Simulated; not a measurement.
# A defect in a wire: Nb wire along [110], 5 atoms a period, vacancy of one Nb

What does the defect do to the conductance?

Calculated with an electronic-structure code; DFT PBE, plane waves, PAW; relaxation of a wire's period, in the first sound run; inputs show where later runs differ.

### Step 1. Set-up

The cell holds 5 atoms: 5 Nb. Cell: a = 10.110 Å, b = 11.481 Å, c = 4.681 Å, α = 90.0°, β = 90.0°, γ = 90.0°. Vacuum lies along a and b. The structure's axis is c.

### Step 2. Relaxing the period

Band widths follow the bond lengths, so the wire is relaxed first. The atoms and the third cell vector are free; the box across stays fixed as vacuum. A Fermi-Dirac smearing is set since the result may be a metal. The pressure printed is a third of the stress's trace over the whole box, vacuum included; only the stress along the axis is relaxed.

Contents of input.yaml:

```yaml
crystal:
  lattice:
    - [10.11, 0.0, 0.0]
    - [0.0, 11.481, 0.0]
    - [0.0, 0.0, 4.6810468915]
  atoms:
    - { symbol: Nb, position: [0.5, 0.500002042, 0.0] }
    - { symbol: Nb, position: [0.336300692, 0.500002042, 0.5] }
    - { symbol: Nb, position: [0.5, 0.296141451, 0.5] }
    - { symbol: Nb, position: [0.5, 0.703862633, 0.5] }
    - { symbol: Nb, position: [0.663699308, 0.500002042, 0.5] }
kpoints:
  mp_grid: { grid: [1, 1, 18] }
scf:
  occupations: { method: fermi_dirac, width: 0.05 }
hamiltonian:
  xc: pbe
relax:
  cell: { fix: [a, b, alpha, beta, gamma] }
  max_steps: 60
```

The run is started by

```console
dft run input.yaml --threads 4 --pin off --max-ram 16384MiB --backend cpu --events-out ev --progress --plain --runs-dir out
```

Numbers of over 12 decimals in the logs are rounded to 6 here.

The log of the run:

```text
Engine: dft, aarch64-unknown-linux-gnu
Pseudopotentials: kind: paw
Pseudopotential: Nb, paw, valence charge 13, recommended cutoff 420 eV (normal), Nb.paw
Functional definition: PBE
  parameter kappa = 0.804
  parameter beta = 0.066725
  exchange = pbe_x(kappa = kappa, mu = beta*pi^2/3)
  correlation = pbe_c(beta = beta)
Crystal: 5 atoms, lattice volume = 543.343 Å³
Basis set: ecut = 420 eV, 10605 PW (Γ), exchange–correlation on 144×160×64 points (8 copies of the dense FFT grid, shifted against one another)
Bands: 39, of which v1, the nominal top of the filled ones, is band 33 counted from 1 (32 counted from 0)
Symmetry: 8 space group operations
Space group: Pmmm (ITA 47), of the structure as read, at distance tolerance 8.2e-5 Å
k-points: 10 of 18
Non-local potential: Nb, projectors of the file, l = 0: 3, l = 1: 2, l = 2: 2, l = 3: 1
PAW form: soft (Blöchl's): semilocal exchange-correlation on the pseudo side does not see the compensation charge
PAW one-centre angular grid: Nb, 590 points (default); XC on 64 Gauss nodes
Initial density: superposition of atomic densities (neutral atoms: chi_scale 0, normalization atom), corrected by the library's trained network
Initial wavefunctions: pseudopotential atomic-orbital guess
Functional: x = pbe(κ = 0.804, μ = 0.219515), c = pbe(β = 0.066725)
SCF iter   1: F=—  HF=-22746.852761 eV  |F-HF|=—  |Δ(HF+E_count)|=         —  Δρ=7.69e-3  dr2=2.28e-1  ethr=1.77e-3  ⟨swp⟩=7.5  Hψ=1568  notcnv=0
preconditioner: auto → LDOS  [metal: Δε(μ)=0.047 eV  Ē_g=1.880 eV  σ=0.050 eV  W_gap=0.23  n_scr=74 (ndim 8)  ℏωp=8.0 eV  f_vac=0.587  D(μ)=8.47/eV (n_scr^D=44)  β→1.0]
SCF iter   2: F=—  HF=-22746.866109 eV  |F-HF|=—  |Δ(HF+E_count)|=   1.33e-2  Δρ=2.82e-3  dr2=6.42e-2  ethr=3.50e-4  ⟨swp⟩=4.4  Hψ=960  notcnv=0
SCF iter   3: F=—  HF=-22746.861781 eV  |F-HF|=—  |Δ(HF+E_count)|=   4.33e-3  Δρ=1.73e-3  dr2=4.66e-2  ethr=9.87e-5  ⟨swp⟩=3.3  Hψ=779  notcnv=0
SCF iter   4: F=—  HF=-22746.859864 eV  |F-HF|=—  |Δ(HF+E_count)|=   1.92e-3  Δρ=9.01e-4  dr2=8.01e-3  ethr=7.17e-5  ⟨swp⟩=2.0  Hψ=484  notcnv=0
SCF iter   5: F=—  HF=-22746.858935 eV  |F-HF|=—  |Δ(HF+E_count)|=   9.29e-4  Δρ=3.83e-4  dr2=1.66e-3  ethr=1.23e-5  ⟨swp⟩=2.0  Hψ=503  notcnv=0
SCF iter   6: F=—  HF=-22746.858873 eV  |F-HF|=—  |Δ(HF+E_count)|=   6.21e-5  Δρ=1.35e-4  dr2=2.75e-4  ethr=2.55e-6  ⟨swp⟩=1.9  Hψ=475  notcnv=0
SCF iter   7: F=—  HF=-22746.858884 eV  |F-HF|=—  |Δ(HF+E_count)|=   1.09e-5  Δρ=3.22e-5  dr2=1.03e-5  ethr=4.22e-7  ⟨swp⟩=2.0  Hψ=496  notcnv=0
SCF iter   8: F=—  HF=-22746.859093 eV  |F-HF|=—  |Δ(HF+E_count)|=   2.09e-4  Δρ=1.18e-5  dr2=1.03e-6  ethr=1.58e-8  ⟨swp⟩=2.8  Hψ=645  notcnv=0
SCF iter   9: F=—  HF=-22746.859094 eV  |F-HF|=—  |Δ(HF+E_count)|=   9.32e-7  Δρ=5.41e-6  dr2=4.77e-7  ethr=1.59e-9  ⟨swp⟩=2.0  Hψ=523  notcnv=0
SCF iter  10: F=-22746.859094 eV  HF=-22746.859094 eV  |F-HF|=4.22e-8  |Δ(HF+E_count)|=   1.30e-7  Δρ=2.04e-6  dr2=6.78e-8  ethr=1.54e-10  ⟨swp⟩=4.1  Hψ=1424  notcnv=0
SCF 1 converged in 10 iterations: F = -22746.859094 eV  dr2 = 6.78e-8
  greatest PAW one-centre occupation: 0.998 electrons in one spin orbital (limit 2), on the Nb atom at site 0 (counted from 0), in its partial waves of l = 0
relax step   1: F+E_penalty+E_count = -22746.85909385 eV  Δ(F+E_penalty+E_count) = +0.000e0 eV  max|allowed force component| = 4.902e0 eV/Å  Δτ_max = 0.0000 Å  P = -4.984 GPa  Ω = 543.343 Å³  fix = [a, b, alpha, beta, gamma]  reactions: a -3.351, b -6.697 GPa  (10 SCF iters, dr2 threshold 1.00e-7 eV, accepted)
Crystal: 5 atoms, lattice volume = 537.291 Å³
Basis set: ecut = 420 eV, 10517 PW (Γ), exchange–correlation on 144×160×64 points (8 copies of the dense FFT grid, shifted against one another)
Initial density: handed on by an earlier stage of this run
Initial wavefunctions: those handed on with the density
iter 1 solved again at ethr=2.84e-3 eV; its pass at ethr=3.10e-3 eV (dr2=1.85e0 eV) is discarded
SCF iter   1: F=—  HF=-22749.499957 eV  |F-HF|=—  |Δ(HF+E_count)|=         —  Δρ=1.34e-2  dr2=1.93e0  ethr=2.84e-3  ⟨swp⟩=1.0  Hψ=2103  notcnv=0
preconditioner: auto → LDOS  [metal: Δε(μ)=0.157 eV  Ē_g=2.302 eV  σ=0.050 eV  W_gap=0.46  n_scr=66 (ndim 8)  ℏωp=8.0 eV  f_vac=0.611  D(μ)=8.34/eV (n_scr^D=44)  β→1.0]
SCF iter   2: F=—  HF=-22749.525640 eV  |F-HF|=—  |Δ(HF+E_count)|=   2.57e-2  Δρ=1.11e-2  dr2=1.93e0  ethr=2.84e-3  ⟨swp⟩=3.4  Hψ=834  notcnv=0
SCF iter   3: F=—  HF=-22749.345732 eV  |F-HF|=—  |Δ(HF+E_count)|=   1.80e-1  Δρ=4.26e-3  dr2=3.00e-1  ethr=2.84e-3  ⟨swp⟩=2.3  Hψ=682  notcnv=0
SCF iter   4: F=—  HF=-22749.322464 eV  |F-HF|=—  |Δ(HF+E_count)|=   2.33e-2  Δρ=1.01e-3  dr2=1.81e-2  ethr=4.62e-4  ⟨swp⟩=2.1  Hψ=571  notcnv=0
SCF iter   5: F=—  HF=-22749.321154 eV  |F-HF|=—  |Δ(HF+E_count)|=   1.31e-3  Δρ=3.80e-4  dr2=1.69e-3  ethr=2.79e-5  ⟨swp⟩=2.0  Hψ=516  notcnv=0
SCF iter   6: F=—  HF=-22749.321224 eV  |F-HF|=—  |Δ(HF+E_count)|=   7.01e-5  Δρ=1.34e-4  dr2=1.50e-4  ethr=2.60e-6  ⟨swp⟩=2.2  Hψ=510  notcnv=0
SCF iter   7: F=—  HF=-22749.321464 eV  |F-HF|=—  |Δ(HF+E_count)|=   2.40e-4  Δρ=3.82e-5  dr2=1.27e-5  ethr=2.31e-7  ⟨swp⟩=2.2  Hψ=572  notcnv=0
SCF iter   8: F=—  HF=-22749.321466 eV  |F-HF|=—  |Δ(HF+E_count)|=   2.20e-6  Δρ=1.09e-5  dr2=6.23e-7  ethr=1.95e-8  ⟨swp⟩=2.7  Hψ=654  notcnv=0
SCF iter   9: F=-22749.321467 eV  HF=-22749.321467 eV  |F-HF|=8.48e-8  |Δ(HF+E_count)|=   4.31e-7  Δρ=4.05e-6  dr2=1.89e-7  ethr=7.69e-10  ⟨swp⟩=5.1  Hψ=1365  notcnv=0
SCF 2 converged in 9 iterations: F = -22749.321467 eV  dr2 = 1.89e-7
relax step   2: F+E_penalty+E_count = -22749.32146682 eV  Δ(F+E_penalty+E_count) = -2.462e0 eV  max|allowed force component| = 3.261e0 eV/Å  Δτ_max = 0.1950 Å  P = -3.005 GPa  Ω = 537.291 Å³  energy of the carried Pulay correction = +1.660e-4 eV  fix = [a, b, alpha, beta, gamma]  reactions: a -1.446, b -4.124 GPa  (9 SCF iters, dr2 threshold 5.00e-7 eV, accepted)
Crystal: 5 atoms, lattice volume = 530.769 Å³
Basis set: ecut = 420 eV, 10401 PW (Γ), exchange–correlation on 144×160×64 points (8 copies of the dense FFT grid, shifted against one another)
iter 1 solved again at ethr=2.21e-3 eV; its pass at ethr=3.10e-3 eV (dr2=1.44e0 eV) is discarded
SCF iter   1: F=—  HF=-22750.389474 eV  |F-HF|=—  |Δ(HF+E_count)|=         —  Δρ=1.32e-2  dr2=1.46e0  ethr=2.21e-3  ⟨swp⟩=1.1  Hψ=2199  notcnv=0
preconditioner: auto → LDOS  [insulator: Δε(μ)=0.167 eV  Ē_g=2.608 eV  σ=0.050 eV  W_gap=0.52  n_scr=66 (ndim 8)  ℏωp=8.1 eV  f_vac=0.628  D(μ)=6.08/eV (n_scr^D=22)  ε∞_Penn≈10.5  β→1.0]
SCF iter   2: F=—  HF=-22750.456331 eV  |F-HF|=—  |Δ(HF+E_count)|=   6.69e-2  Δρ=1.26e-2  dr2=1.97e0  ethr=2.21e-3  ⟨swp⟩=3.8  Hψ=1143  notcnv=0
SCF iter   3: F=—  HF=-22750.192020 eV  |F-HF|=—  |Δ(HF+E_count)|=   2.64e-1  Δρ=2.35e-3  dr2=7.94e-2  ethr=2.21e-3  ⟨swp⟩=2.5  Hψ=659  notcnv=0
SCF iter   4: F=—  HF=-22750.186165 eV  |F-HF|=—  |Δ(HF+E_count)|=   5.86e-3  Δρ=8.10e-4  dr2=6.63e-3  ethr=1.22e-4  ⟨swp⟩=2.1  Hψ=567  notcnv=0
SCF iter   5: F=—  HF=-22750.186178 eV  |F-HF|=—  |Δ(HF+E_count)|=   1.28e-5  Δρ=3.65e-4  dr2=1.88e-3  ethr=1.02e-5  ⟨swp⟩=2.0  Hψ=522  notcnv=0
SCF iter   6: F=—  HF=-22750.186155 eV  |F-HF|=—  |Δ(HF+E_count)|=   2.28e-5  Δρ=1.50e-4  dr2=2.75e-4  ethr=2.89e-6  ⟨swp⟩=2.0  Hψ=520  notcnv=0
SCF iter   7: F=—  HF=-22750.186325 eV  |F-HF|=—  |Δ(HF+E_count)|=   1.70e-4  Δρ=4.91e-5  dr2=2.19e-5  ethr=4.23e-7  ⟨swp⟩=2.0  Hψ=540  notcnv=0
SCF iter   8: F=—  HF=-22750.186328 eV  |F-HF|=—  |Δ(HF+E_count)|=   2.56e-6  Δρ=1.99e-5  dr2=4.94e-6  ethr=3.37e-8  ⟨swp⟩=2.0  Hψ=527  notcnv=0
SCF iter   9: F=-22750.186328 eV  HF=-22750.186328 eV  |F-HF|=1.06e-9  |Δ(HF+E_count)|=   1.44e-7  Δρ=5.73e-6  dr2=2.17e-7  ethr=7.69e-10  ⟨swp⟩=4.2  Hψ=1595  notcnv=0
SCF 3 converged in 9 iterations: F = -22750.186328 eV  dr2 = 2.17e-7
relax step   3: F+E_penalty+E_count = -22750.18632786 eV  Δ(F+E_penalty+E_count) = -8.649e-1 eV  max|allowed force component| = 3.483e-1 eV/Å  Δτ_max = 0.1948 Å  P = -0.688 GPa  Ω = 530.769 Å³  energy of the carried Pulay correction = +3.471e-4 eV  fix = [a, b, alpha, beta, gamma]  reactions: a -0.323, b +0.270 GPa  (9 SCF iters, dr2 threshold 5.00e-7 eV, accepted)
[...]
relax step   4: F+E_penalty+E_count = -22750.39867656 eV  Δ(F+E_penalty+E_count) = -2.123e-1 eV  max|allowed force component| = 8.816e-1 eV/Å  Δτ_max = 0.0372 Å  P = +0.041 GPa  Ω = 504.289 Å³  energy of the carried Pulay correction = +1.105e-3 eV  fix = [a, b, alpha, beta, gamma]  reactions: a +0.820, b -0.063 GPa  (8 SCF iters, dr2 threshold 5.00e-7 eV, accepted)
[...]
relax step   5: F+E_penalty+E_count = -22750.49282661 eV  Δ(F+E_penalty+E_count) = -9.415e-2 eV  max|allowed force component| = 6.776e-1 eV/Å  Δτ_max = 0.0926 Å  P = +0.348 GPa  Ω = 481.397 Å³  energy of the carried Pulay correction = +1.792e-3 eV  fix = [a, b, alpha, beta, gamma]  reactions: a -0.069, b +0.921 GPa  (8 SCF iters, dr2 threshold 5.00e-7 eV, accepted)
[...]
relax step   6: F+E_penalty+E_count = -22750.51482411 eV  Δ(F+E_penalty+E_count) = -2.200e-2 eV  max|allowed force component| = 1.321e-1 eV/Å  Δτ_max = 0.0384 Å  P = -0.073 GPa  Ω = 481.662 Å³  energy of the carried Pulay correction = +1.784e-3 eV  fix = [a, b, alpha, beta, gamma]  reactions: a -0.082, b -0.136 GPa  (7 SCF iters, dr2 threshold 5.00e-7 eV, accepted)
[...]
relax step   7: F+E_penalty+E_count = -22750.51526365 eV  Δ(F+E_penalty+E_count) = -4.395e-4 eV  max|allowed force component| = 8.925e-2 eV/Å  Δτ_max = 0.0118 Å  P = +0.051 GPa  Ω = 484.112 Å³  energy of the carried Pulay correction = +1.709e-3 eV  fix = [a, b, alpha, beta, gamma]  reactions: a +0.088, b +0.083 GPa  (7 SCF iters, dr2 threshold 5.00e-7 eV, accepted)
[...]
relax step   8: F+E_penalty+E_count = -22750.51602833 eV  Δ(F+E_penalty+E_count) = -7.647e-4 eV  max|allowed force component| = 1.035e-3 eV/Å  Δτ_max = 0.0069 Å  P = +0.012 GPa  Ω = 482.826 Å³  energy of the carried Pulay correction = +1.749e-3 eV  fix = [a, b, alpha, beta, gamma]  reactions: a -0.005, b +0.039 GPa  (6 SCF iters, dr2 threshold 4.98e-7 eV, accepted)
Basis set: ecut = 420 eV, 9383 PW (Γ), exchange–correlation on 144×160×60 points (8 copies of the dense FFT grid, shifted against one another)
Initial wavefunctions: pseudopotential atomic-orbital guess (no wavefunctions were taken with the density)
iter 1 solved again at ethr=1.08e-6 eV; its pass at ethr=3.10e-3 eV (dr2=7.01e-4 eV) is discarded
SCF iter   1: F=—  HF=-22750.514234 eV  |F-HF|=—  |Δ(HF+E_count)|=         —  Δρ=8.68e-5  dr2=4.39e-6  ethr=1.08e-6  ⟨swp⟩=4.4  Hψ=2765  notcnv=0
preconditioner: auto → LDOS  [insulator: Δε(μ)=0.182 eV  Ē_g=2.571 eV  σ=0.050 eV  W_gap=0.54  n_scr=58 (ndim 8)  ℏωp=8.4 eV  f_vac=0.617  D(μ)=2.48/eV (n_scr^D=8)  ε∞_Penn≈11.8  β→1.0]
SCF iter   2: F=—  HF=-22750.514463 eV  |F-HF|=—  |Δ(HF+E_count)|=   2.29e-4  Δρ=1.26e-5  dr2=1.06e-6  ethr=6.75e-9  ⟨swp⟩=2.2  Hψ=722  notcnv=0
SCF iter   3: F=—  HF=-22750.514463 eV  |F-HF|=—  |Δ(HF+E_count)|=   2.32e-7  Δρ=1.66e-5  dr2=4.25e-6  ethr=1.62e-9  ⟨swp⟩=2.2  Hψ=694  notcnv=0  recentre
SCF iter   4: F=—  HF=-22750.514462 eV  |F-HF|=—  |Δ(HF+E_count)|=   4.05e-7  Δρ=2.77e-6  dr2=6.78e-8  ethr=1.62e-9  ⟨swp⟩=2.0  Hψ=516  notcnv=0
SCF iter   5: F=—  HF=-22750.514462 eV  |F-HF|=—  |Δ(HF+E_count)|=   3.07e-9  Δρ=8.42e-7  dr2=7.67e-9  ethr=1.04e-10  ⟨swp⟩=2.0  Hψ=511  notcnv=0
SCF iter   6: F=—  HF=-22750.514462 eV  |F-HF|=—  |Δ(HF+E_count)|=  2.55e-10  Δρ=2.73e-7  dr2=6.29e-10  ethr=1.18e-11  ⟨swp⟩=2.1  Hψ=518  notcnv=0
SCF iter   7: F=-22750.514462 eV  HF=-22750.514462 eV  |F-HF|=1.46e-11  |Δ(HF+E_count)|=  3.64e-11  Δρ=8.00e-8  dr2=3.31e-11  ethr=1.00e-12  ⟨swp⟩=4.0  Hψ=1700  notcnv=0
SCF 9 converged in 7 iterations: F = -22750.514462 eV  dr2 = 3.31e-11
relax step   9: F+E_penalty+E_count = -22750.51446242 eV  Δ(F+E_penalty+E_count) = +1.566e-3 eV  max|allowed force component| = 5.954e-4 eV/Å  Δτ_max = 0.0000 Å  P = +0.012 GPa  Ω = 482.826 Å³  fix = [a, b, alpha, beta, gamma]  reactions: a -0.003, b +0.040 GPa  stress off target by 9.37e-4 GPa on what of the cell is left free  SCF on the basis re-selected at this cell (its energy is not comparable with the rows above)  (7 SCF iters)
basis re-selected at this cell: Δ(F+E_penalty+E_count) = +1.566e-3 eV, ΔP = +0.000 GPa vs the last step (what re-selecting the basis moved, of the pressure what is left beyond the Pulay correction that the steps carried, after the strain that the cell walked since its last selection, with what the two solves' SCF thresholds leave and, on support functions, any second-order correction that the steps lacked; it is no measure of the basis error at this ecutwfc). The dense FFT grid was sized anew with the basis: this SCF ran on 72×80×30 points, the steps before it on 72×80×32, so part of this shift can come from that change (see relax.cell in the input reference). [rest of the remark cut]
SCF converged after 7 iterations
Free energy (F): -22750.514462 eV
Harris-Foulkes:  -22750.514462 eV  (|F-HF|=1.46e-11)
Internal energy: -22750.492523 eV  (E = F + TS)
E sigma→0 (E₀):  -22750.503493 eV
Entropy (-TS):   -0.021940 eV (-4.388 meV/atom)
Fermi energy:    0.728172 eV
--- Per-component energies (eV) ---
  E_band       = -1449.377051
  E_kinetic    = 1972.633617
  E_local      = -19555.737992  (includes V_loc(G=0)·N_el)
  E_nonlocal   = 614.948564
  E_hartree    = 8557.846183
  E_xc         = -868.785042
  E_vxc        = -1052.507152  (∫ρ·V_xc dr)
  E_paw        = -15371.551381  (= ΣΔE_a)
  E_vpaw       = -544.406132  (= ΣTr[D̂ρ^β])
  E_aug_tail   = 0.000034  (compensation charges beyond the density's cutoff)
  E_ewald      = 1900.153494
  E_smearing   = -0.021940  (= −TS)
  E_closure    = 0.000000  (closes the sum)
  Σ components = -22750.514462   (vs F -22750.514462, Δ=0.00e0)
--- Forces (eV/Å), atoms counted from 1 ---
  atom   1  Nb    -0.00000000     0.00000000     0.00000000
  atom   2  Nb     0.00040717     0.00000000     0.00000000
  atom   3  Nb     0.00000000    -0.00059542    -0.00000000
  atom   4  Nb     0.00000000     0.00059542     0.00000000
  atom   5  Nb    -0.00040717    -0.00000000    -0.00000000
  max |Σ_I F_I| component: 4.04e-26 eV/Å
--- Stress (GPa, compression-positive) ---
       -0.003163       0.000000      -0.000000
        0.000000       0.040116       0.000000
       -0.000000       0.000000      -0.000937
  P = ⅓ Tr σ = 0.0120 GPa (0.120 kbar)
--- Relaxed structure (8 steps of the walk, 8 accepted, 1 SCFs on fresh bases) ---
  F+E_penalty+E_count = -22750.51446242 eV   max|allowed force component| = 5.954e-4 eV/Å   (the final SCF, on the basis selected at the relaxed cell)
  cell:  # Å, volume = 482.8265 Å³
    - [10.11, 0.0, 0.0]
    - [0.0, 11.481, 0.0]
    - [0.0, 0.0, 4.159682]
  atoms:
    - { symbol: Nb, position: [0.5, 0.500002042, 0.0] }
    - { symbol: Nb, position: [0.346638, 0.500002042, 0.5] }
    - { symbol: Nb, position: [0.5, 0.326507, 0.5] }
    - { symbol: Nb, position: [0.5, 0.673497, 0.5] }
    - { symbol: Nb, position: [0.653362, 0.500002042, 0.5] }
```

Elapsed: 31 s, on 4 threads of Arm Neoverse V1, shared host; peak memory 0.93 GiB.

The steps of the relaxation:

```
step  energy less that of the first step (eV)  largest force component (eV/Å)  pressure (GPa)  volume (Å³)
   1                                   0.0000                          4.9024           -4.98       543.34
   2                                  -2.4624                          3.2614           -3.01       537.29
   3                                  -3.3272                          0.3483           -0.69       530.77
   4                                  -3.5396                          0.8816            0.04       504.29
   5                                  -3.6337                          0.6776            0.35       481.40
   6                                  -3.6557                          0.1321           -0.07       481.66
   7                                  -3.6562                          0.0892            0.05       484.11
   8                                  -3.6569                          0.0010            0.01       482.83
  9*                                  -3.6554                          0.0006            0.01       482.83
```

Relaxation steps marked * repeat the geometry before them on a plane-wave basis chosen anew for their cell, so energy and pressure can jump there.

The run keeps the 8 symmetry operations that it works with, so distortions that break them were not tested.

```
cell as run  before  after   change
      c (Å)   4.681  4.160  -11.1 %
```

The atoms that moved most (Å, along periodic axes as changes of fractional coordinates times the final cell, across vacuum about the mean position):

```
atom      dx      dy     dz  length
 Nb4   0.000  -0.349  0.000   0.349
 Nb3   0.000   0.349  0.000   0.349
 Nb5  -0.105   0.000  0.000   0.105
 Nb2   0.105   0.000  0.000   0.105
```

The relaxed structure:

```xyz
5
Lattice="10.1100 0.0000 0.0000 0.0000 11.4810 0.0000 0.0000 0.0000 4.1597" Properties=species:S:1:pos:R:3
Nb    5.0550    5.7405    0.0000
Nb    3.5045    5.7405    2.0798
Nb    5.0550    3.7486    2.0798
Nb    5.0550    7.7324    2.0798
Nb    6.6055    5.7405    2.0798
```

This step gave:

```yaml
energy_at_zero_smearing: -22750.5035 eV
cell_length_along_the_wire: 4.160 Å
```

The cell's length comes to 4.160 Å with spin left out.

[end of part 1 of 4]

[Logs are printed without paths, hosts, clocks, repeated set-up lines and the standing remarks that a program may print on its own settings, such as how far it seeks lower states.]

[Hosts, paths, dates, database ids (printed as entryN), source tags and the programs' standing remarks are cut or masked in the printed files.]
